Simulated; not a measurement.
# Ni wire along [100], 16 atoms a period: bands by functional and under strain

Wanted: the relaxed geometry and the bands of the Ni wire along [100], 16 atoms a period.

Main program and level: unnamed code; DFT PBE, plane waves, PAW; relaxation of a wire's period, in the first sound run; inputs show where later runs differ.

Report form: the programs' logs are mostly left out.

### Step 1. The structure

The cell holds 16 atoms: 16 Ni. Its edges and angles: a = 13.840 Å, b = 12.080 Å, c = 3.520 Å, α = 90.0°, β = 90.0°, γ = 90.0°. Vacuum lies along a and b. The structure's axis is c.

### Step 2. The relaxed wire

Band widths follow the bond lengths, so the wire is relaxed first. The atoms and the third cell vector are free; the box across stays fixed as vacuum. Moments are seeded so that a magnetic state can form if it lies lower. A Fermi-Dirac smearing is set since the result may be a metal. The pressure printed is a third of the stress's trace over the whole box, vacuum included; only the stress along the axis is relaxed.

Input file input.yaml:

```yaml
crystal:
  lattice:
    - [13.84, 0.0, 0.0]
    - [0.0, 12.08, 0.0]
    - [0.0, 0.0, 3.52]
  atoms:
    - { symbol: Ni, position: [0.24566474, 0.427152318, 0.0], spin: 0.8 }
    - { symbol: Ni, position: [0.37283237, 0.281456954, 0.0], spin: 0.8 }
    - { symbol: Ni, position: [0.37283237, 0.572847682, 0.0], spin: 0.8 }
    - { symbol: Ni, position: [0.5, 0.427152318, 0.0], spin: 0.8 }
    - { symbol: Ni, position: [0.5, 0.718543046, 0.0], spin: 0.8 }
    - { symbol: Ni, position: [0.62716763, 0.281456954, 0.0], spin: 0.8 }
    - { symbol: Ni, position: [0.62716763, 0.572847682, 0.0], spin: 0.8 }
    - { symbol: Ni, position: [0.75433526, 0.427152318, 0.0], spin: 0.8 }
    - { symbol: Ni, position: [0.37283237, 0.427152318, 0.5], spin: 0.8 }
    - { symbol: Ni, position: [0.37283237, 0.718543046, 0.5], spin: 0.8 }
    - { symbol: Ni, position: [0.5, 0.281456954, 0.5], spin: 0.8 }
    - { symbol: Ni, position: [0.5, 0.572847682, 0.5], spin: 0.8 }
    - { symbol: Ni, position: [0.62716763, 0.427152318, 0.5], spin: 0.8 }
    - { symbol: Ni, position: [0.62716763, 0.718543046, 0.5], spin: 0.8 }
    - { symbol: Ni, position: [0.75433526, 0.281456954, 0.5], spin: 0.8 }
    - { symbol: Ni, position: [0.75433526, 0.572847682, 0.5], spin: 0.8 }
magnetization:
  spin_polarized: true
kpoints:
  mp_grid: { grid: [1, 1, 23] }
scf:
  occupations: { method: fermi_dirac, width: 0.05 }
hamiltonian:
  xc: pbe
relax:
  cell: { fix: [a, b, alpha, beta, gamma] }
  max_steps: 60
```

On the command line:

```console
dft run input.yaml --threads 4 --pin off --max-ram 16384MiB --backend cpu --events-out ev --progress --plain --runs-dir out
```

Elapsed: 37 min, on 4 threads of Arm Neoverse V1, shared host; peak memory 3.1 GiB; 2.4 h of CPU time.

The steps of the relaxation:

| step | energy less that of the first step (eV) | largest force component (eV/Å) | pressure (GPa) | volume (Å³) |
| --- | --- | --- | --- | --- |
| 1 | 0.0000 | 1.3888 | -3.41 | 588.50 |
| 2 | -0.5621 | 0.7458 | -1.78 | 575.49 |
| 3 | -0.8411 | 0.1339 | -0.24 | 550.40 |
| 4 | -0.9834 | 0.1401 | 0.02 | 520.98 |
| 5 | -1.1619 | 0.3770 | 0.63 | 499.59 |
| 6 | -1.7021 | 0.5585 | 0.98 | 470.79 |
| 7 | -2.6663 | 0.4306 | 0.78 | 442.32 |
| 8 | -3.4873 | 0.4539 | 1.57 | 413.10 |
| 9 | -3.8434 | 0.2569 | 0.15 | 408.32 |
| 10 | -4.0461 | 0.1046 | -0.13 | 406.06 |
| 11 | -4.0600 | 0.0355 | -0.01 | 405.32 |
| 12 | -4.0605 | 0.0221 | -0.03 | 405.17 |
| 13 | -4.0607 | 0.0034 | -0.02 | 405.23 |
| 14* | -4.0368 | 0.0038 | -0.02 | 405.23 |

Relaxation steps marked * repeat the geometry before them on a plane-wave basis chosen anew for their cell, so energy and pressure can jump there.

Forces are held to the 2 operations that the run works with; a distortion that breaks them can't arise in this run.

| cell as run | before | after | change |
| --- | --- | --- | --- |
| c (Å) | 3.520 | 2.424 | -31.1 % |

The atoms that moved most (Å, along periodic axes as changes of fractional coordinates times the final cell, across vacuum about the mean position):

| atom | dx | dy | dz | length |
| --- | --- | --- | --- | --- |
| Ni8 | 1.026 | 0.082 | 0.000 | 1.029 |
| Ni3 | -0.946 | 0.063 | 0.000 | 0.948 |
| Ni2 | -0.698 | -0.386 | 0.000 | 0.798 |
| Ni14 | 0.520 | 0.444 | 0.000 | 0.684 |
| Ni13 | 0.677 | -0.050 | 0.000 | 0.679 |
| Ni11 | -0.354 | -0.427 | 0.000 | 0.555 |
| Ni12 | -0.511 | 0.132 | 0.000 | 0.527 |
| Ni1 | -0.417 | -0.245 | 0.000 | 0.483 |

The relaxed structure:

```cif
data_structure
_symmetry_space_group_name_H-M 'P 1'
_symmetry_Int_Tables_number 1
_cell_length_a 13.8400
_cell_length_b 12.0800
_cell_length_c 2.4238
_cell_angle_alpha 90.000
_cell_angle_beta 90.000
_cell_angle_gamma 90.000
_cell_volume 405.23
loop_
_atom_site_label
_atom_site_type_symbol
_atom_site_fract_x
_atom_site_fract_y
_atom_site_fract_z
_atom_site_occupancy
Ni1 Ni 0.21556 0.40689 0.00000 1
Ni2 Ni 0.32240 0.24949 0.00000 1
Ni3 Ni 0.30451 0.57809 0.00000 1
Ni4 Ni 0.52078 0.41670 0.00000 1
Ni5 Ni 0.51296 0.75536 0.00000 1
Ni6 Ni 0.62725 0.25246 0.00000 1
Ni7 Ni 0.61891 0.58998 0.00000 1
Ni8 Ni 0.82845 0.43396 0.00000 1
Ni9 Ni 0.36606 0.41451 0.50000 1
Ni10 Ni 0.36121 0.74020 0.50000 1
Ni11 Ni 0.47439 0.24614 0.50000 1
Ni12 Ni 0.46309 0.58374 0.50000 1
Ni13 Ni 0.67611 0.42301 0.50000 1
Ni14 Ni 0.66477 0.75529 0.50000 1
Ni15 Ni 0.78007 0.26742 0.50000 1
Ni16 Ni 0.77214 0.59536 0.50000 1
```

This step gave:

| Item | Value |
| --- | --- |
| energy at zero smearing | -93424.9112 eV |
| total moment | 11.24 μB |
| absolute moment | 12.80 μB |
| cell length along the wire | 2.424 Å |

Site moment by atom:

| atom | site moment (μB) |
| --- | --- |
| Ni1 | 0.795 |
| Ni2 | 0.770 |
| Ni3 | 0.744 |
| Ni4 | 0.715 |
| Ni5 | 0.737 |
| Ni6 | 0.726 |
| Ni7 | 0.718 |
| Ni8 | 0.736 |
| Ni9 | 0.678 |
| Ni10 | 0.765 |
| Ni11 | 0.704 |
| Ni12 | 0.755 |
| Ni13 | 0.789 |
| Ni14 | 0.750 |
| Ni15 | 0.743 |
| Ni16 | 0.739 |

The cell's length comes to 2.424 Å with an absolute moment of 12.80 μB a cell. That is -31 % against the start, more than a small adjustment. 24 contacts a cell pass between under 1.1 and over 1.27 times the sum of covalent radii, so the wire has rearranged from the shape that names it.

### Step 3. The perfect wire

This step: DFT PBE, plane waves, PAW; bands of a perfect wire.

At the relaxed period the bands are computed along the axis; those that cross an energy going forward count the channels that a perfect wire would open there.

Input file input.yaml:

```yaml
crystal:
  lattice:
    - [13.84, 0.0, 0.0]
    - [0.0, 12.08, 0.0]
    - [0.0, 0.0, 2.4238224731]
  atoms:
    - { symbol: Ni, position: [0.215564183, 0.406887617, 0.0], spin: 0.8 }
    - { symbol: Ni, position: [0.322396368, 0.249492111, 0.0], spin: 0.77 }
    - { symbol: Ni, position: [0.304514778, 0.578091262, 0.0], spin: 0.74 }
    - { symbol: Ni, position: [0.520782534, 0.416698025, 0.0], spin: 0.71 }
    - { symbol: Ni, position: [0.512957695, 0.755362467, 0.0], spin: 0.74 }
    - { symbol: Ni, position: [0.627249477, 0.25246354, 0.0], spin: 0.73 }
    - { symbol: Ni, position: [0.618910224, 0.589975467, 0.0], spin: 0.72 }
    - { symbol: Ni, position: [0.828446994, 0.433961875, 0.0], spin: 0.74 }
    - { symbol: Ni, position: [0.36606219, 0.414512797, 0.5], spin: 0.68 }
    - { symbol: Ni, position: [0.361206695, 0.74020036, 0.5], spin: 0.76 }
    - { symbol: Ni, position: [0.474391194, 0.246141869, 0.5], spin: 0.7 }
    - { symbol: Ni, position: [0.463092861, 0.583741494, 0.5], spin: 0.76 }
    - { symbol: Ni, position: [0.676111298, 0.423014456, 0.5], spin: 0.79 }
    - { symbol: Ni, position: [0.664770323, 0.755287663, 0.5], spin: 0.75 }
    - { symbol: Ni, position: [0.780071249, 0.267420604, 0.5], spin: 0.74 }
    - { symbol: Ni, position: [0.772142457, 0.595357666, 0.5], spin: 0.74 }
magnetization:
  spin_polarized: true
kpoints:
  mp_grid: { grid: [1, 1, 34] }
  band_path: { path: ["Γ", Z], npoints: 50 }
scf:
  occupations: { method: fermi_dirac, width: 0.05 }
hamiltonian:
  xc: pbe
output:
  dos: { e_range: [-5, 4] }
  write_potential: true
  write_density: true
  volumetric_format: npy
  elf: true
```

Run time: 8 min. Hardware: 4 threads; peak memory 4.3 GiB.

This step gave:

| Item | Value |
| --- | --- |
| energy at zero smearing | -93424.9097 eV |
| total moment | 11.29 μB |
| absolute moment | 12.83 μB |
| band gap | 0 eV |

Site moment by atom:

| atom | site moment (μB) |
| --- | --- |
| Ni1 | 0.798 |
| Ni2 | 0.774 |
| Ni3 | 0.751 |
| Ni4 | 0.716 |
| Ni5 | 0.736 |
| Ni6 | 0.723 |
| Ni7 | 0.721 |
| Ni8 | 0.744 |
| Ni9 | 0.683 |
| Ni10 | 0.766 |
| Ni11 | 0.700 |
| Ni12 | 0.758 |
| Ni13 | 0.792 |
| Ni14 | 0.751 |
| Ni15 | 0.744 |
| Ni16 | 0.745 |

Spin density in the ca plane at fractional y = 0.423, with atoms of Ni within 0.2 Å of it.

Ten even steps from '0' (0.0 e/Å³) to '9' (2.2 e/Å³), each cell a mean:
```
0000000000000
0000000000000
0000000000000
6420000000024
5310000000013
0000000000000
0000001100000
0000159951000
0000012210000
0000000000000
2200000000002
9620000000026
0000000000000
0000000000000
0000124421000
0000135531000
0000000000000
0000000000000
7520000000025
2100000000001
0000000000000
0000000000000
0000000000000
0000000000000
```
Columns run along c (2.4 Å), rows up along a (13.8 Å). Atoms in or near the plane, at fractional coordinates: Ni at (0.00, 0.22), Ni at (0.00, 0.52), Ni at (0.00, 0.83), Ni at (0.50, 0.37), Ni at (0.50, 0.68).

ELF of down spins in the ca plane at fractional y = 0.423, with atoms of Ni within 0.2 Å of it. It is the smooth field of the valence electrons, not physical close to the nuclei.

Ten even steps from '0' (0.01) to '9' (0.64), each cell a mean:
```
0000111111000
1111234432111
2222235532222
8754334433457
7653224422356
3333334433333
4432344443234
4323589985323
4433345543334
3333333333333
5543234432345
9864324423468
3333334433333
4443333333344
4323467764323
4323468864323
4433333333334
4433334433334
8864224422468
5543335533345
1112345543211
1111233332111
0000000000000
0000000000000
```
Columns run along c (2.4 Å), rows up along a (13.8 Å). Atoms in or near the plane, at fractional coordinates: Ni at (0.00, 0.22), Ni at (0.00, 0.52), Ni at (0.00, 0.83), Ni at (0.50, 0.37), Ni at (0.50, 0.68).

ELF in the ca plane at fractional y = 0.423, with atoms of Ni within 0.2 Å of it. It is the smooth field of the valence electrons, not physical close to the nuclei.

Values, 24 rows by 13 columns, each cell a mean:
```
0.05 0.05 0.06 0.06 0.07 0.08 0.08 0.08 0.08 0.07 0.06 0.06 0.05
0.09 0.10 0.11 0.13 0.16 0.20 0.23 0.23 0.20 0.16 0.13 0.11 0.10
0.19 0.18 0.17 0.16 0.18 0.23 0.29 0.29 0.23 0.18 0.16 0.17 0.18
0.53 0.48 0.38 0.28 0.21 0.19 0.26 0.26 0.19 0.21 0.28 0.38 0.48
0.48 0.44 0.35 0.26 0.19 0.19 0.25 0.25 0.19 0.19 0.26 0.35 0.44
0.22 0.22 0.22 0.21 0.22 0.23 0.25 0.25 0.23 0.22 0.21 0.22 0.22
0.27 0.24 0.20 0.19 0.22 0.26 0.30 0.30 0.26 0.22 0.19 0.20 0.24
0.24 0.20 0.19 0.25 0.36 0.50 0.62 0.62 0.50 0.36 0.25 0.19 0.20
0.28 0.24 0.19 0.20 0.25 0.32 0.37 0.37 0.32 0.25 0.20 0.19 0.24
0.22 0.22 0.22 0.22 0.22 0.22 0.22 0.22 0.22 0.22 0.22 0.22 0.22
0.38 0.35 0.29 0.23 0.19 0.20 0.26 0.26 0.20 0.19 0.23 0.29 0.35
0.63 0.56 0.42 0.30 0.22 0.18 0.23 0.23 0.18 0.22 0.30 0.42 0.56
0.26 0.25 0.23 0.20 0.20 0.23 0.28 0.28 0.23 0.20 0.20 0.23 0.25
0.25 0.24 0.23 0.22 0.21 0.21 0.21 0.21 0.21 0.21 0.22 0.23 0.24
0.26 0.21 0.19 0.23 0.31 0.41 0.49 0.49 0.41 0.31 0.23 0.19 0.21
0.26 0.21 0.18 0.23 0.32 0.43 0.52 0.52 0.43 0.32 0.23 0.18 0.21
0.27 0.25 0.22 0.20 0.20 0.21 0.22 0.22 0.21 0.20 0.20 0.22 0.25
0.27 0.26 0.24 0.21 0.20 0.22 0.27 0.27 0.22 0.20 0.21 0.24 0.26
0.56 0.50 0.39 0.28 0.21 0.18 0.24 0.24 0.18 0.21 0.28 0.39 0.50
0.37 0.34 0.29 0.23 0.20 0.21 0.29 0.29 0.21 0.20 0.23 0.29 0.34
0.13 0.13 0.14 0.15 0.19 0.25 0.30 0.30 0.25 0.19 0.15 0.14 0.13
0.08 0.09 0.10 0.11 0.14 0.17 0.19 0.19 0.17 0.14 0.11 0.10 0.09
0.02 0.02 0.03 0.03 0.03 0.03 0.04 0.04 0.03 0.03 0.03 0.03 0.02
0.01 0.01 0.01 0.01 0.01 0.01 0.01 0.01 0.01 0.01 0.01 0.01 0.01
```
Columns run along c (2.4 Å), rows up along a (13.8 Å). Atoms in or near the plane, at fractional coordinates: Ni at (0.00, 0.22), Ni at (0.00, 0.52), Ni at (0.00, 0.83), Ni at (0.50, 0.37), Ni at (0.50, 0.68).

Between Γ and Z the bands cross the Fermi level 27 times, so a perfect wire would conduct at least 13.5 G₀, with an absolute moment of 12.83 μB a cell.

### Step 4. Another level of theory, k-mesh 1×1×25

This step: DFT LDA, plane waves, PAW; bands of a perfect wire at the PBE geometry.

The atoms stay at the PBE geometry and the functional changes. At fixed atoms LDA and the gradient-corrected functionals usually give like bands; this run checks that. Against the first PBE run of this kind, the mesh along the wire has 25 points against 34.

input.yaml, as its differences from that of step 3:

```diff
@@ -25,3 +25,3 @@
 kpoints:
-  mp_grid: { grid: [1, 1, 34] }
+  mp_grid: { grid: [1, 1, 25] }
   band_path: { path: ["Γ", Z], npoints: 50 }
@@ -30,8 +30,2 @@
 hamiltonian:
-  xc: pbe
-output:
-  dos: { e_range: [-5, 4] }
-  write_potential: true
-  write_density: true
-  volumetric_format: npy
-  elf: true
+  xc: lda
```

Run time: 6.3 min. Hardware: 4 threads; peak memory 4.3 GiB; 25 min of CPU time.

Numbers from this step:

```yaml
energy_at_zero_smearing: -92360.3316 eV
total_moment: 11.00 μB
absolute_moment: 12.14 μB
```

Site moment by atom:

| atom | site moment (μB) |
| --- | --- |
| Ni1 | 0.774 |
| Ni2 | 0.745 |
| Ni3 | 0.726 |
| Ni4 | 0.694 |
| Ni5 | 0.702 |
| Ni6 | 0.695 |
| Ni7 | 0.702 |
| Ni8 | 0.712 |
| Ni9 | 0.660 |
| Ni10 | 0.733 |
| Ni11 | 0.667 |
| Ni12 | 0.729 |
| Ni13 | 0.762 |
| Ni14 | 0.720 |
| Ni15 | 0.716 |
| Ni16 | 0.723 |

Bands cross the Fermi level, as under PBE at the relaxed period, with an absolute moment of 12.14 μB a cell.

For the absolute moment, step 3 gave 12.8 μB; this run, with LDA PBE and k-mesh 1×1×25, gives 12.1 μB (-5 %).

### Step 5. Another level of theory, k-mesh 1×1×25 (run 2)

This step: DFT PBEsol, plane waves, PAW; bands of a perfect wire at the PBE geometry.

input.yaml, as its differences from that of step 4:

```diff
@@ -30,2 +30,2 @@
 hamiltonian:
-  xc: lda
+  xc: pbesol
```

Elapsed: 6.4 min, on 4 threads; peak memory 4.3 GiB.

Bands cross the Fermi level, as under PBE at the relaxed period, with an absolute moment of 12.75 μB a cell.

Between step 4 and this run (PBEsol PBE) the value for the absolute moment moves from 12.1 μB to 12.7 μB (+5 %).

### Step 6. Levels at the same atoms

This step: DFT r2SCAN, plane waves, PAW; bands of a perfect wire at the PBE geometry.

The atoms stay at the PBE geometry and the functional changes. r2SCAN also reads the kinetic-energy density; it often gives larger moments and wider gaps than PBE, at a higher cost.

input.yaml, as its differences from that of step 5:

```diff
@@ -30,2 +30,2 @@
 hamiltonian:
-  xc: pbesol
+  xc: r2scan
```

The job ended after 51 min (4 threads; peak memory 6.9 GiB).

The run was cut off at the time limit after its SCF cycle had converged; no result of it is taken.

### Step 7. Another level of theory, k-mesh 1×1×25 (run 3)

This step: DFT PBE, plane waves, PAW; bands of a perfect wire at the PBE geometry.

The same atoms without spin show what the magnetic order does to the bands. Against the first PBE run of this kind, the mesh along the wire has 25 points against 34.

Input file input.yaml:

```yaml
crystal:
  lattice:
    - [13.84, 0.0, 0.0]
    - [0.0, 12.08, 0.0]
    - [0.0, 0.0, 2.4238224731]
  atoms:
    - { symbol: Ni, position: [0.215564183, 0.406887617, 0.0] }
    - { symbol: Ni, position: [0.322396368, 0.249492111, 0.0] }
    - { symbol: Ni, position: [0.304514778, 0.578091262, 0.0] }
    - { symbol: Ni, position: [0.520782534, 0.416698025, 0.0] }
    - { symbol: Ni, position: [0.512957695, 0.755362467, 0.0] }
    - { symbol: Ni, position: [0.627249477, 0.25246354, 0.0] }
    - { symbol: Ni, position: [0.618910224, 0.589975467, 0.0] }
    - { symbol: Ni, position: [0.828446994, 0.433961875, 0.0] }
    - { symbol: Ni, position: [0.36606219, 0.414512797, 0.5] }
    - { symbol: Ni, position: [0.361206695, 0.74020036, 0.5] }
    - { symbol: Ni, position: [0.474391194, 0.246141869, 0.5] }
    - { symbol: Ni, position: [0.463092861, 0.583741494, 0.5] }
    - { symbol: Ni, position: [0.676111298, 0.423014456, 0.5] }
    - { symbol: Ni, position: [0.664770323, 0.755287663, 0.5] }
    - { symbol: Ni, position: [0.780071249, 0.267420604, 0.5] }
    - { symbol: Ni, position: [0.772142457, 0.595357666, 0.5] }
kpoints:
  mp_grid: { grid: [1, 1, 25] }
  band_path: { path: ["Γ", Z], npoints: 50 }
scf:
  occupations: { method: fermi_dirac, width: 0.05 }
hamiltonian:
  xc: pbe
```

It took 2.7 min on 4 threads; peak memory 2.9 GiB.

Electronic bands along the path, in eV, zero at the Fermi level; # counts the bands kept:

| point | #61 | #62 | #63 | #64 | #65 | #66 | #67 | #68 |
| --- | --- | --- | --- | --- | --- | --- | --- | --- |
| Γ | -0.09 | -0.06 | -0.04 | -0.04 | -0.01 | 0.02 | 0.05 | 0.05 |
| halfway | -0.10 | -0.06 | -0.04 | -0.01 | 0.02 | 0.05 | 0.07 | 0.33 |
| Z | 0.21 | 0.26 | 1.64 | 1.67 | 1.75 | 1.83 | 1.96 | 2.05 |

Bands cross the Fermi level, as under PBE at the relaxed period.

(Part 1 of 2 ends here.)

[Logs are printed without paths, hosts, clocks, repeated set-up lines and the standing remarks that a program may print on its own settings, such as how far it seeks lower states.]

[Hosts, paths, dates, database ids (printed as entryN), source tags and the programs' standing remarks are cut or masked in the printed files.]
